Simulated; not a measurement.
# Ca on Sc(0001): change of the work function

Wanted: Δφ(θ) for Ca/Sc(0001), starting from the bridge site.

Calculated with an electronic-structure code; plane-wave DFT, r2SCAN, built-in PAW, in the first sound run; inputs show where later runs differ.

**1. Starting point**

The cell holds 4 atoms: 4 Sc. Its edges and angles: a = 3.310 Å, b = 3.310 Å, c = 25.914 Å, α = 90.0°, β = 90.0°, γ = 60.0°. Vacuum lies along c.

**2. The clean slab**

The bare slab comes first, as the zero from which every change is counted. The two lowest layers are held at bulk places and the upper ones relax. The dipole correction removes the false field that a one-sided slab makes across the periodic vacuum, so each face gets a flat vacuum level of its own.

input.yaml

```yaml
crystal:
  lattice:
    - [3.31, 0.0, 0.0]
    - [1.655, 2.8665440865, 0.0]
    - [0.0, 0.0, 25.91421]
  atoms:
    - { symbol: Sc, position: [0.6666666667, 0.6666666667, 0.3472998019] }
    - { symbol: Sc, position: [0.0, 0.0, 0.449099934] }
    - { symbol: Sc, position: [0.6666666667, 0.6666666667, 0.550900066] }
    - { symbol: Sc, position: [0.0, 0.0, 0.6527001981] }
kpoints:
  mp_grid: { grid: [10, 10, 1] }
hamiltonian:
  xc: r2scan
scf:
  occupations: { method: fermi_dirac, width: 0.1 }
  convergence: { dr2_threshold: 1.0e-08 }
efield:
  axis: 3
  dipole_correction: true
  ramp_position: 0.97
  ramp_width: 0.06
relax:
  f_tol: 0.02
  max_steps: 60
  constraints: [{ sites: [0, 1] }]
output:
  write_potential: true
  write_density: true
  volumetric_format: npy
```

The run is started by

```
$ dft run input.yaml --threads 4 --pin off --max-ram 12288MiB --backend cpu --events-out ev --progress --plain --runs-dir out
```

Numbers of over 12 decimals in the logs are rounded to 6 here.

The log of the run:

```text
Engine: dft, x86_64-unknown-linux-gnu
Pseudopotentials: kind: paw
Pseudopotential: Sc, paw, valence charge 11, recommended cutoff 500 eV (meta_gga), Sc.paw
Functional definition: r2SCAN
  parameter k0 = 0.174
  parameter k1 = 0.065
  parameter a1 = 4.9479
  exchange = r2scan_x(k0 = k0, k1 = k1, a1 = a1)
  correlation = r2scan_c
Crystal: 4 atoms, lattice volume = 245.881 Å³
Basis set: ecut = 500 eV, 6167 PW (Γ), exchange–correlation on 100×100×768 points (64 copies of the dense FFT grid, shifted against one another)
Bands: 27, of which v1, the nominal top of the filled ones, is band 22 counted from 1 (21 counted from 0)
Symmetry: 6 space group operations
k-points: 14 of 100 (time reversal used)
Non-local potential: Sc, projectors of the file, l = 0: 3, l = 1: 2, l = 2: 3, l = 3: 1
PAW form: soft (Blöchl's): semilocal exchange-correlation on the pseudo side does not see the compensation charge
PAW frozen core: Sc, regenerated for the run's functional (the file was generated under x = pbe(κ = 0.804, μ = 0.219515), c = pbe(β = 0.066725))
PAW one-centre angular grid: Sc, 590 points (default); XC on 160 Gauss nodes
Initial density: superposition of atomic densities (neutral atoms: chi_scale 0, normalization atom), corrected by the library's trained network
Initial wavefunctions: pseudopotential atomic-orbital guess
Functional: x = r2scan, c = r2scan; τ floored in thin density (d = 2e-4 eV/Å³)
SCF iter   1: F=—  HF=-8560.755245 eV  |F-HF|=—  |Δ(HF+E_count)|=         —  Δρ=7.80e-3  dr2=3.22e-1  dr2_τ=1.13e-2  ethr=1.77e-3  p=0.000 e·Å  D=3.57e-14 V/Å  ΔV_dip=-0.00 eV  dr2_dipole=1.17e-6  V_vac-E_F(+/−)=3.39/3.39 eV  ⟨swp⟩=6.8  Hψ=3518  notcnv=0
efield: sawtooth ramp at fractional position 0.9700 (set: `efield.ramp_position`, or a place that a band, a saddle search or an elastic batch's reference lends), width 0.0600; the density the first Hamiltonian is built on has a dipole p = 0.000 e·Å; the dipole correction subtracts the counter field D = 3.57e-14 V/Å, which shifts the + side's vacuum level by -0.00 eV against the − side's; the planar-averaged density in the ramp window peaks in size at 2.3e-5 e/Å³
automatic band count: the SCF goes on with 32 bands, as 27 were too few: the levels above may hold too much charge
preconditioner: auto → LDOS  [metal: Δε(μ)=0.040 eV  Ē_g=2.774 eV  σ=0.100 eV  W_gap=0.10  n_scr=16 (ndim 8)  ℏωp=8.2 eV  f_vac=0.518  D(μ)=8.68/eV (n_scr^D=86)  β→1.0]
SCF iter   2: F=—  HF=-8560.783854 eV  |F-HF|=—  |Δ(HF+E_count)|=   2.86e-2  Δρ=3.97e-3  dr2=2.85e-2  dr2_τ=4.79e-3  ethr=7.31e-4  p=0.000 e·Å  D=2.25e-5 V/Å  ΔV_dip=-0.00 eV  dr2_dipole=1.89e-6  V_vac-E_F(+/−)=3.60/3.60 eV  ⟨swp⟩=3.0  Hψ=938  notcnv=0
SCF iter   3: F=—  HF=-8560.782594 eV  |F-HF|=—  |Δ(HF+E_count)|=   1.26e-3  Δρ=1.25e-3  dr2=8.98e-3  dr2_τ=1.80e-4  ethr=6.47e-5  p=0.000 e·Å  D=1.92e-5 V/Å  ΔV_dip=-0.00 eV  dr2_dipole=2.92e-8  V_vac-E_F(+/−)=3.60/3.60 eV  ⟨swp⟩=2.1  Hψ=897  notcnv=0
SCF iter   4: F=—  HF=-8560.781691 eV  |F-HF|=—  |Δ(HF+E_count)|=   9.03e-4  Δρ=3.90e-4  dr2=7.88e-4  dr2_τ=8.18e-6  ethr=2.04e-5  p=0.000 e·Å  D=1.17e-5 V/Å  ΔV_dip=-0.00 eV  dr2_dipole=3.12e-9  V_vac-E_F(+/−)=3.66/3.66 eV  ⟨swp⟩=2.0  Hψ=504  notcnv=0
SCF iter   5: F=—  HF=-8560.781746 eV  |F-HF|=—  |Δ(HF+E_count)|=   5.44e-5  Δρ=1.22e-4  dr2=1.76e-4  dr2_τ=2.54e-6  ethr=1.79e-6  p=0.000 e·Å  D=6.39e-6 V/Å  ΔV_dip=-0.00 eV  dr2_dipole=6.17e-11  V_vac-E_F(+/−)=3.70/3.70 eV  ⟨swp⟩=3.0  Hψ=846  notcnv=0
SCF iter   6: F=—  HF=-8560.781790 eV  |F-HF|=—  |Δ(HF+E_count)|=   4.40e-5  Δρ=4.74e-5  dr2=1.82e-5  dr2_τ=3.88e-7  ethr=3.99e-7  p=0.000 e·Å  D=3.71e-6 V/Å  ΔV_dip=-0.00 eV  dr2_dipole=3.25e-13  V_vac-E_F(+/−)=3.72/3.72 eV  ⟨swp⟩=2.0  Hψ=509  notcnv=0
SCF iter   7: F=—  HF=-8560.781800 eV  |F-HF|=—  |Δ(HF+E_count)|=   1.06e-5  Δρ=3.06e-5  dr2=2.96e-6  dr2_τ=1.11e-7  ethr=4.13e-8  p=0.000 e·Å  D=8.78e-8 V/Å  ΔV_dip=-0.00 eV  dr2_dipole=2.00e-10  V_vac-E_F(+/−)=3.74/3.74 eV  ⟨swp⟩=2.3  Hψ=715  notcnv=0
SCF iter   8: F=—  HF=-8560.781919 eV  |F-HF|=—  |Δ(HF+E_count)|=   1.18e-4  Δρ=9.55e-6  dr2=4.66e-7  dr2_τ=1.22e-8  ethr=6.72e-9  p=0.000 e·Å  D=2.17e-7 V/Å  ΔV_dip=-0.00 eV  dr2_dipole=6.29e-16  V_vac-E_F(+/−)=3.74/3.74 eV  ⟨swp⟩=2.0  Hψ=712  notcnv=0
SCF iter   9: F=—  HF=-8560.781919 eV  |F-HF|=—  |Δ(HF+E_count)|=   1.47e-7  Δρ=2.41e-6  dr2=2.11e-8  dr2_τ=5.49e-10  ethr=1.06e-9  p=-0.000 e·Å  D=-1.49e-8 V/Å  ΔV_dip=0.00 eV  dr2_dipole=7.82e-13  V_vac-E_F(+/−)=3.74/3.74 eV  ⟨swp⟩=2.3  Hψ=633  notcnv=0
SCF iter  10: F=-8560.781919 eV  HF=-8560.781919 eV  |F-HF|=1.28e-9  |Δ(HF+E_count)|=   5.46e-9  Δρ=5.80e-7  dr2=3.89e-9  dr2_τ=2.48e-11  ethr=2.27e-11  p=-0.000 e·Å  D=-5.29e-8 V/Å  ΔV_dip=0.00 eV  dr2_dipole=1.31e-13  V_vac-E_F(+/−)=3.74/3.74 eV  ⟨swp⟩=8.4  Hψ=2465  notcnv=0
SCF 1 converged in 10 iterations: F = -8560.781919 eV  dr2 = 3.89e-9
  greatest PAW one-centre occupation: 0.998 electrons in one spin orbital (limit 2), on the Sc atom at site 2 (counted from 0), in its partial waves of l = 0
relax step   1: F+E_penalty+E_count = -8560.78191877 eV  Δ(F+E_penalty+E_count) = +0.000e0 eV  max|allowed force component| = 2.055e-1 eV/Å  Δτ_max = 0.0000 Å  (10 SCF iters, accepted)
Bands: 32, of which v1, the nominal top of the filled ones, is band 22 counted from 1 (21 counted from 0)
Initial density: handed on by an earlier stage of this run
Initial wavefunctions: those handed on with the density
[...]
efield: sawtooth ramp at fractional position 0.9700 (set: `efield.ramp_position`, or a place that a band, a saddle search or an elastic batch's reference lends), width 0.0600; the density the first Hamiltonian is built on has a dipole p = -0.000 e·Å; the dipole correction subtracts the counter field D = -4.88e-8 V/Å, which shifts the + side's vacuum level by +0.00 eV against the − side's; the planar-averaged density in the ramp window peaks in size at 2.9e-7 e/Å³
eigensolver tolerance schedule calibrated: the retry pair's looser diagonalisation under-reported the residual by θ = 0.16 (0.31/decade); ethr = c·dr2/N_el runs at the constant in force after the calibration composes with the one it found (an armed cap, an earlier calibration), c = 1.1e-2
preconditioner: auto → LDOS  [metal: Δε(μ)=0.024 eV  Ē_g=2.706 eV  σ=0.100 eV  W_gap=0.06  n_scr=16 (ndim 8)  ℏωp=8.2 eV  f_vac=0.520  D(μ)=8.67/eV (n_scr^D=86)  β→1.0]
[...]
SCF iter   5: F=—  HF=-8560.792120 eV  |F-HF|=—  |Δ(HF+E_count)|=   4.34e-5  Δρ=1.15e-4  dr2=1.23e-4  dr2_τ=6.64e-7  ethr=2.71e-7  p=0.004 e·Å  D=2.93e-3 V/Å  ΔV_dip=-0.08 eV  dr2_dipole=1.91e-5  V_vac-E_F(+/−)=3.67/3.75 eV  ⟨swp⟩=2.0  Hψ=686  notcnv=0
SCF iter   6: F=—  HF=-8560.792131 eV  |F-HF|=—  |Δ(HF+E_count)|=   1.12e-5  Δρ=4.94e-5  dr2=1.65e-5  dr2_τ=4.06e-7  ethr=2.94e-8  p=0.004 e·Å  D=2.84e-3 V/Å  ΔV_dip=-0.07 eV  dr2_dipole=8.54e-7  V_vac-E_F(+/−)=3.67/3.75 eV  ⟨swp⟩=2.0  Hψ=688  notcnv=0
SCF iter   7: F=—  HF=-8560.792254 eV  |F-HF|=—  |Δ(HF+E_count)|=   1.23e-4  Δρ=1.12e-5  dr2=1.01e-6  dr2_τ=1.43e-8  ethr=3.96e-9  p=0.004 e·Å  D=2.78e-3 V/Å  ΔV_dip=-0.07 eV  dr2_dipole=1.52e-7  V_vac-E_F(+/−)=3.68/3.75 eV  ⟨swp⟩=2.1  Hψ=762  notcnv=0
SCF iter   8: F=—  HF=-8560.792254 eV  |F-HF|=—  |Δ(HF+E_count)|=   2.62e-7  Δρ=4.83e-6  dr2=4.08e-7  dr2_τ=3.09e-9  ethr=2.41e-10  p=0.004 e·Å  D=2.73e-3 V/Å  ΔV_dip=-0.07 eV  dr2_dipole=1.95e-7  V_vac-E_F(+/−)=3.68/3.75 eV  ⟨swp⟩=3.0  Hψ=840  notcnv=0
SCF iter   9: F=—  HF=-8560.792254 eV  |F-HF|=—  |Δ(HF+E_count)|=   3.90e-8  Δρ=1.75e-6  dr2=5.06e-8  dr2_τ=3.20e-10  ethr=9.77e-11  p=0.004 e·Å  D=2.71e-3 V/Å  ΔV_dip=-0.07 eV  dr2_dipole=1.23e-8  V_vac-E_F(+/−)=3.68/3.75 eV  ⟨swp⟩=2.3  Hψ=720  notcnv=0
SCF iter  10: F=—  HF=-8560.792254 eV  |F-HF|=—  |Δ(HF+E_count)|=   1.37e-8  Δρ=1.02e-6  dr2=1.06e-8  dr2_τ=1.30e-10  ethr=2.40e-12  p=0.004 e·Å  D=2.70e-3 V/Å  ΔV_dip=-0.07 eV  dr2_dipole=1.69e-9  V_vac-E_F(+/−)=3.68/3.75 eV  ⟨swp⟩=8.5  Hψ=2482  notcnv=0
SCF iter  11: F=-8560.792254 eV  HF=-8560.792254 eV  |F-HF|=5.55e-10  |Δ(HF+E_count)|=   1.18e-9  Δρ=3.05e-7  dr2=9.30e-10  dr2_τ=9.78e-12  ethr=2.40e-12  p=0.004 e·Å  D=2.70e-3 V/Å  ΔV_dip=-0.07 eV  dr2_dipole=2.77e-12  V_vac-E_F(+/−)=3.68/3.75 eV  ⟨swp⟩=7.9  Hψ=2258  notcnv=0
SCF 2 converged in 11 iterations: F = -8560.792254 eV  dr2 = 9.30e-10
  greatest PAW one-centre occupation: 0.998 electrons in one spin orbital (limit 2), on the Sc atom at site 1 (counted from 0), in its partial waves of l = 0
relax step   2: F+E_penalty+E_count = -8560.79225439 eV  Δ(F+E_penalty+E_count) = -1.034e-2 eV  max|allowed force component| = 1.111e-2 eV/Å  Δτ_max = 0.0858 Å  (11 SCF iters, accepted)
NSCF: frozen V_eff on 14 k-points
the band table was solved once a step of the walk had ended and its energy, with any forces and stress, was formed, with the checks that follow a solve (2103 applications of the Hamiltonian). They found nothing against the state; the energy, forces and stress were not computed again (output.eigenvalues in the input reference)
iter 1 solved again at ethr=2.12e-12 eV; its pass at ethr=3.10e-3 eV (dr2=9.31e-10 eV) is discarded
SCF iter   1: F=—  HF=-8560.792254 eV  |F-HF|=—  |Δ(HF+E_count)|=         —  Δρ=3.05e-7  dr2=9.30e-10  dr2_τ=9.78e-12  ethr=2.12e-12  p=0.004 e·Å  D=2.70e-3 V/Å  ΔV_dip=-0.07 eV  dr2_dipole=2.78e-12  V_vac-E_F(+/−)=3.68/3.75 eV  ⟨swp⟩=1.9  Hψ=2224  notcnv=0
efield: sawtooth ramp at fractional position 0.9700 (kept from the solve that this one continues, or follows in the run), width 0.0600; the density the first Hamiltonian is built on has a dipole p = 0.004 e·Å; the dipole correction subtracts the counter field D = 2.70e-3 V/Å, which shifts the + side's vacuum level by -0.07 eV against the − side's; the planar-averaged density in the ramp window peaks in size at 2.8e-7 e/Å³
preconditioner: auto → LDOS  [metal: Δε(μ)=0.039 eV  Ē_g=2.703 eV  σ=0.100 eV  W_gap=0.10  n_scr=16 (ndim 8)  ℏωp=8.2 eV  f_vac=0.519  D(μ)=9.35/eV (n_scr^D=86)  β→1.0]
SCF iter   2: F=-8560.792254 eV  HF=-8560.792254 eV  |F-HF|=4.37e-11  |Δ(HF+E_count)|=  6.58e-10  Δρ=1.95e-7  dr2=4.59e-10  dr2_τ=1.83e-12  ethr=2.11e-12  p=0.004 e·Å  D=2.70e-3 V/Å  ΔV_dip=-0.07 eV  dr2_dipole=2.33e-11  V_vac-E_F(+/−)=3.68/3.75 eV  ⟨swp⟩=6.9  Hψ=2047  notcnv=0
SCF 3 converged in 2 iterations: F = -8560.792254 eV  dr2 = 4.59e-10
NSCF: frozen V_eff on 14 k-points
the band table was solved once a step of the walk had ended and its energy, with any forces and stress, was formed, with the checks that follow a solve (2042 applications of the Hamiltonian). They found nothing against the state; the energy, forces and stress were not computed again (output.eigenvalues in the input reference)
WARN: The output density's exchange-correlation potential varies sharply where the density is thin. Do not read a vacuum level from v_tot or v_xc, or from such a field of the output density. On a cell that repeats whose density bears no net charge and no dipole along the vacuum's axis use v_es (v_loc + v_h of the components); under efield.dipole_correction with no amplitude use v_es + v_field, which holds any externa [...]
SCF converged after 2 iterations
Free energy (F): -8560.792254 eV
Harris-Foulkes:  -8560.792254 eV  (|F-HF|=4.37e-11)
Internal energy: -8560.491187 eV  (E = F + TS)
E sigma→0 (E₀):  -8560.641721 eV
Entropy (-TS):   -0.301067 eV (-75.267 meV/atom)
Fermi energy:    1.677597 eV
Dipole field:    D = 0.002702 V/Å  (p = 0.003672 e·Å, saw-weighted, corrected)
Work function:   Φ+ = 3.6779 eV   Φ− = 3.7479 eV
Levels:          The Fermi level and band energies are counted from a zero that moves with the ramp; work functions are not
--- Per-component energies (eV) ---
  E_band       = -1060.990236
  E_kinetic    = 1037.289505
  E_local      = -32609.422536  (includes V_loc(G=0)·N_el)
  E_nonlocal   = 328.496869
  E_hartree    = 15596.296344
  E_xc         = -397.213555
  E_vxc        = -561.765421  (∫ρ·V_xc dr)
  E_paw        = -3855.857938  (= ΣΔE_a)
  E_vpaw       = -485.599951  (= ΣTr[D̂ρ^β])
  E_aug_tail   = 0.000020  (compensation charges beyond the density's cutoff)
  E_vtau       = 37.414573  (kinetic-family band-sum trace: ∫τ·v_τ [+ j·A + Jᵃ·Aᵃ] dr)
  E_efield     = 0.000005  (sawtooth field / dipole correction)
  E_vefield    = 0.002092  (∫n·V_field dr)
  E_ewald      = 11340.874066
  E_core_change = -0.953968  (= ΣΔE_core)
  E_smearing   = -0.301067  (= −TS)
  E_closure    = 0.000000  (closes the sum)
  Σ components = -8560.792254   (vs F -8560.792254, Δ=0.00e0)
--- Forces (eV/Å), atoms counted from 1 ---
  atom   1  Sc     0.00000000    -0.00000000     0.18910075
  atom   2  Sc    -0.00000000     0.00000000    -0.17359837
  atom   3  Sc    -0.00000000    -0.00000000    -0.01111245
  atom   4  Sc     0.00000000     0.00000000    -0.00431989
  max |Σ_I F_I| component: 7.00e-5 eV/Å
--- Band table (eV; the first three rows and the last of 14) ---
  k-point 0: bands = [... 18 lower, -1.6882, -0.5280, 1.7232, 1.7403, 2.1811, 2.8306, 3.2042, 3.2042, ... 6 higher]
  k-point 1: bands = [... 18 lower, -1.4803, -0.3328, 1.7167, 1.7692, 2.1273, 2.8045, 3.0103, 3.0146, ... 6 higher]
  k-point 2: bands = [... 18 lower, -0.9068, 0.1831, 1.5865, 1.7559, 2.0654, 2.5100, 2.5614, 2.8419, ... 6 higher]
  k-point 13: bands = [... 18 lower, 1.0718, 1.2333, 1.2620, 1.4879, 1.6801, 2.0487, 2.1409, 2.3113, ... 6 higher]
--- Relaxed structure (2 steps of the walk, 2 accepted, 0 SCFs on fresh bases) ---
  F+E_penalty+E_count = -8560.79225439 eV   max|allowed force component| = 1.111e-2 eV/Å
  atoms:
    - { symbol: Sc, position: [0.666667, 0.666667, 0.3472998019] }
    - { symbol: Sc, position: [0.0, 0.0, 0.449099934] }
    - { symbol: Sc, position: [0.666667, 0.666667, 0.551509] }
    - { symbol: Sc, position: [-2.770259017942232e-18, -1.1081036071768928e-18, 0.649388] }
```

Run time: 32 s. Hardware: 4 threads of Intel Xeon Platinum 8259CL at 2.50GHz (Skylake/Cascade Lake), shared host; peak memory 1.1 GiB.

The steps of the relaxation:

```csv
step,energy less that of the first step (eV),largest force component (eV/Å)
1,0.0000,0.2055
2,-0.0103,0.0111
```

Forces are held to the 6 operations that the run works with; a distortion that breaks them can't arise in this run.

The atoms that moved most (Å):

```csv
atom,dx,dy,dz,length
Sc4,0.000,0.000,-0.086,0.086
Sc3,0.000,0.000,0.016,0.016
```

The relaxed structure:

```xyz
4
Lattice="3.3100 0.0000 0.0000 1.6550 2.8665 0.0000 0.0000 0.0000 25.9142" Properties=species:S:1:pos:R:3
Sc    3.3100    1.9110    9.0000
Sc    0.0000    0.0000   11.6381
Sc    3.3100    1.9110   14.2919
Sc    0.0000    0.0000   16.8284
```

Numbers from this step:

```
energy at zero smearing        : -8560.6417 eV
work function, upper face      : 3.678 eV
work function, lower face      : 3.748 eV
dipole along the normal        : 0.003672 e·Å
step between the vacuum levels : -0.07002 eV
```

Running mean over 2.638 Å of the planar mean; the ramp of the sawtooth is left out. The electron's electrostatic potential energy less the Fermi level by z:

```csv
z (Å),electron's electrostatic potential energy less the Fermi level (eV)
3.5,3.75
4.0,3.74
4.5,3.74
5.0,3.71
5.5,3.65
6.0,3.47
6.5,3.02
7.0,1.92
7.5,-0.489
8.0,-3.53
8.5,-5.26
9.0,-5.62
9.5,-5.47
10.0,-5.28
10.5,-5.20
11.0,-5.18
11.5,-5.20
12.0,-5.21
12.5,-5.19
13.0,-5.15
13.5,-5.16
14.0,-5.18
14.5,-5.24
15.0,-5.47
15.5,-5.77
16.0,-5.72
16.5,-5.65
17.0,-5.61
17.5,-4.87
18.0,-2.60
18.5,0.446
19.0,2.34
19.5,3.14
20.0,3.48
20.5,3.61
21.0,3.65
21.5,3.67
22.0,3.67
22.5,3.68
```

The relaxation took 2 steps and lowered the energy by 0.010 eV; the largest force on the free atoms ends at 0.011 eV/Å.

The work function of the upper face is 3.68 eV.

(Continued in part 2 of 5.)

[Logs are printed without paths, hosts, clocks, repeated set-up lines and the standing remarks that a program may print on its own settings, such as how far it seeks lower states.]

[Hosts, paths, dates, database ids (printed as entryN), source tags and the programs' standing remarks are cut or masked in the printed files.]

[Maps of the electrostatic potential energy from the program leave out the sawtooth potential of an applied field or a dipole correction, so their vacuum need not be flat; planar profiles and work functions include it.]
